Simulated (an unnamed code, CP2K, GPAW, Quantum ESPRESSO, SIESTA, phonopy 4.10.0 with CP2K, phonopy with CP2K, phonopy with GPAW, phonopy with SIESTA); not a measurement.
# MoS2 (P-3m1): frozen phonons in the unit cell, part 2 of 2

Wanted: relaxed cell and Γ modes of MoS2 (P-3m1), from more than one program.

GPAW 26.7.0; DFT LDA, scalar-relativistic, plane waves, GPAW PAW setups (first level; the others are named where they enter).

So far, highest optical zone-centre mode (no LO-TO term) (cm⁻¹): step 6 (from forces to phonons, GPAW LDA (own cell)) 404; step 9 (force constants by phonopy, SIESTA LDA SZP) 404.

### 12. Displaced cells, CP2K LDA DZVP-MOLOPT-SR-GTH (own cell)

forces.py

```python
import os
import numpy as np
from ase.io import read, write
from ase.units import Rydberg
from ase.calculators.cp2k import CP2K
from glob import glob

INP = '''&FORCE_EVAL
 &DFT
  &XC
   &XC_FUNCTIONAL PADE
   &END
  &END
  &MGRID
   REL_CUTOFF 60
  &END
  &QS
   EPS_DEFAULT 1E-12
  &END
  &KPOINTS
   SCHEME MONKHORST-PACK 15 15 1
   GAMMA_CENTERED T
  &END
  &SCF
   EPS_SCF 2E-8
   SCF_GUESS ATOMIC
   ADDED_MOS 8
   &DIAGONALIZATION
   &END
   &MIXING
    METHOD BROYDEN_MIXING
    ALPHA 0.2
    NBUFFER 10
   &END
   &SMEAR
    METHOD FERMI_DIRAC
    ELECTRONIC_TEMPERATURE 1160
   &END
  &END
 &END
&END'''

def calculator(label):
    return CP2K(command='mpirun -n 2 cp2k.psmp -s', label=label, xc=None, basis_set='DZVP-MOLOPT-SR-GTH', basis_set_file='BASIS_MOLOPT',
                potential_file='GTH_POTENTIALS', pseudo_potential='GTH-PADE', cutoff=800 * Rydberg, max_scf=200,
                stress_tensor=False, print_level='MEDIUM', inp=INP)

forces = []
for name in sorted(glob('POSCAR-*')):
    atoms = read(name, format='vasp')
    atoms.calc = calculator(name.replace('POSCAR', 'disp'))
    forces.append(atoms.get_forces())
    print(name, 'energy', round(atoms.get_potential_energy(), 6), 'eV  largest force', round(float(abs(forces[-1]).max()), 5), 'eV/A', flush=True)
    atoms.calc.close()
np.save('forces.npy', np.array(forces))
```

POSCAR

```
Mo S 
 1.0000000000000000
     3.1123737556172903    0.0000000000000000    0.0000000000000000
    -1.5561868778086454    2.6953947384365540    0.0000000000000000
     0.0000000000000000    0.0000000000000000   20.0000000000000000
 Mo  S  
   1   2
Direct
  0.0000000000000000  0.0000000000000000  0.5000000000000000
  0.3333333333333333  0.6666666666666666  0.5798133000000000
  0.6666666666666665  0.3333333333333333  0.4201867000000000
```

displace.py

```python
import phonopy
from phonopy.interface.calculator import read_crystal_structure, write_supercells_with_displacements

cell, info = read_crystal_structure('POSCAR', interface_mode='vasp')
ph = phonopy.Phonopy(cell, supercell_matrix=[1, 1, 1], primitive_matrix='P')
ph.generate_displacements(distance=0.03)
write_supercells_with_displacements('vasp', ph.supercell, ph.supercells_with_displacements)
ph.save('phonopy_disp.yaml')
print(len(ph.supercells_with_displacements), 'displaced supercells of', len(ph.supercell), 'atoms')
```

Started as:

```console
$ python displace.py
$ python forces.py
```

Worked out from the results:

| Property | Result |
| --- | --- |
| net force left over, by displaced cell | 1.00e-5, 0, 0 eV/Å |

The largest force components lie between 0.40 and 0.70 eV/Å.

### 13. From forces to phonons, CP2K LDA DZVP-MOLOPT-SR-GTH (own cell)

phonons.py

```python
import numpy as np
import phonopy

ph = phonopy.load('phonopy_disp.yaml', produce_fc=False, is_nac=False)
f = np.load('forces.npy')
ph.forces = f - f.mean(axis=1, keepdims=True)
ph.produce_force_constants()
ph.symmetrize_force_constants()
ph.run_qpoints([[0, 0, 0]])
print('THz', np.round(ph.qpoints.frequencies[0], 3))
ph.set_irreps([0, 0, 0], degeneracy_tolerance=0.05)
ph.show_irreps()
```

Started as:

```console
$ python phonons.py
```

Worked out from the results:

```yaml
highest_optical_zone_centre_mode_no_lo_to_term: 408.4 cm⁻¹
lowest_optical_zone_centre_mode: 242.9 cm⁻¹
```

No LO-TO term; unit eigenvectors of the mass-weighted matrix. Modes at Γ, with each element's share of the kinetic energy:

```
mode  frequency (cm⁻¹)  Mo %  S %
   1               0.0    60   40
   2               0.0    60   40
   3               0.0    60   40
   4             242.9    40   60
   5             242.9    40   60
   6             269.9     0  100
   7             269.9     0  100
   8             371.5     0  100
   9             408.4    40   60
```

The highest optical mode goes from 404 cm⁻¹ in the first level to 408 cm⁻¹, in a cell 1.6 % larger.

### 14. Side by side: GPAW LDA 600 (own cell) and CP2K LDA DZVP-MOLOPT-SR-GTH 800 (own cell)

Modes are paired by rank here, not by symmetry.

Numbers from this step:

```
root-mean-square difference : 2.99 cm⁻¹
largest difference          : 3.96 cm⁻¹
```

Mode numbers are those of the first run; the acoustic modes at Γ are left out. Frequencies side by side, by row:

```csv
q (reciprocal lattice),mode,GPAW LDA 600 (own cell) (cm⁻¹),CP2K LDA DZVP-MOLOPT-SR-GTH 800 (own cell) (cm⁻¹)
0 0 0,4,246.2,242.9
0 0 0,5,246.2,242.9
0 0 0,6,268.5,269.9
0 0 0,7,268.5,269.9
0 0 0,8,374.9,371.5
0 0 0,9,404.5,408.4
```

The largest difference on the solved modes is 4.0 cm⁻¹, 0.98 % of the first level's highest frequency, between 404 and 408 cm⁻¹ as paired by rank.

### 15. All levels side by side

Results are set side by side.

Optical modes at the zone centre, no LO-TO term. Levels:

```
                                     level  volume (Å³/atom)  highest (cm⁻¹)  median (cm⁻¹)  lowest optical (cm⁻¹)  imaginary modes
                   GPAW LDA 600 (own cell)             55.04           404.5          268.5                  246.2                0
                            SIESTA LDA SZP             55.04           404.1          267.2                  257.1                0
CP2K LDA DZVP-MOLOPT-SR-GTH 800 (own cell)             55.93           408.4          269.9                  242.9                0
```

The highest mode spans 404.1 to 408.4 cm⁻¹ over the rows.

### 16. What came out

| Item | Value |
| --- | --- |
| space group after relaxation | P-3m1 |
| highest and lowest optical mode, GPAW LDA 600 (own cell) | 404 and 246 cm⁻¹ |
| highest and lowest optical mode, SIESTA LDA SZP | 404 and 257 cm⁻¹ |
| highest and lowest optical mode, CP2K LDA DZVP-MOLOPT-SR-GTH 800 (own cell) | 408 and 243 cm⁻¹ |
| highest optical zone-centre mode (no LO-TO term) (first level) | 404.5 cm⁻¹ |

What this shows: With GPAW LDA the optical modes of MoS2 at the zone centre run from 246 to 404 cm⁻¹, so it is stable at Γ. In the first level's cell, SIESTA LDA SZP misses GPAW LDA 600 by 1.6 % of its highest frequency (root mean square). Each in its own relaxed cell, CP2K LDA DZVP-MOLOPT-SR-GTH 800 misses GPAW LDA 600 by 0.74 % of its highest frequency (root mean square). SIESTA LDA SZP and CP2K LDA DZVP-MOLOPT-SR-GTH 800 (own cell) stand 2.2 % apart by the same measure. Where modes are paired by rank, a crossing of modes can hide larger changes than these shares show. No phonons were obtained from Quantum ESPRESSO LDA. No row of the table has an imaginary mode at the zone centre; other wavevectors were not solved. These are harmonic frequencies at zero temperature: anharmonic shifts and linewidths and thermal expansion are left out. The sheet is repeated along c with vacuum between and no cut of the Coulomb interaction. In a metal the frequencies hang on the k mesh and the smearing, most of all near Kohn anomalies. The unnamed code's run uses PAW files made for PBE under another functional. The sheet was typed on a prototype. The electrons are smeared by 0.0999611 and 0.1 eV in the forces, which acts like an electron temperature; in a metal or semimetal, modes can move by several per cent with it and with the k mesh.

[Host names and launcher messages were left out of these logs when they were recorded.]

[Logs are printed without paths, hosts, clocks, repeated set-up lines and the standing remarks that a program may print on its own settings, such as how far it seeks lower states.]

[Hosts, paths, dates, database ids (printed as entryN), source tags and the programs' standing remarks are cut or masked in the printed files.]

[This study's Quantum ESPRESSO runs used version 7.5.]
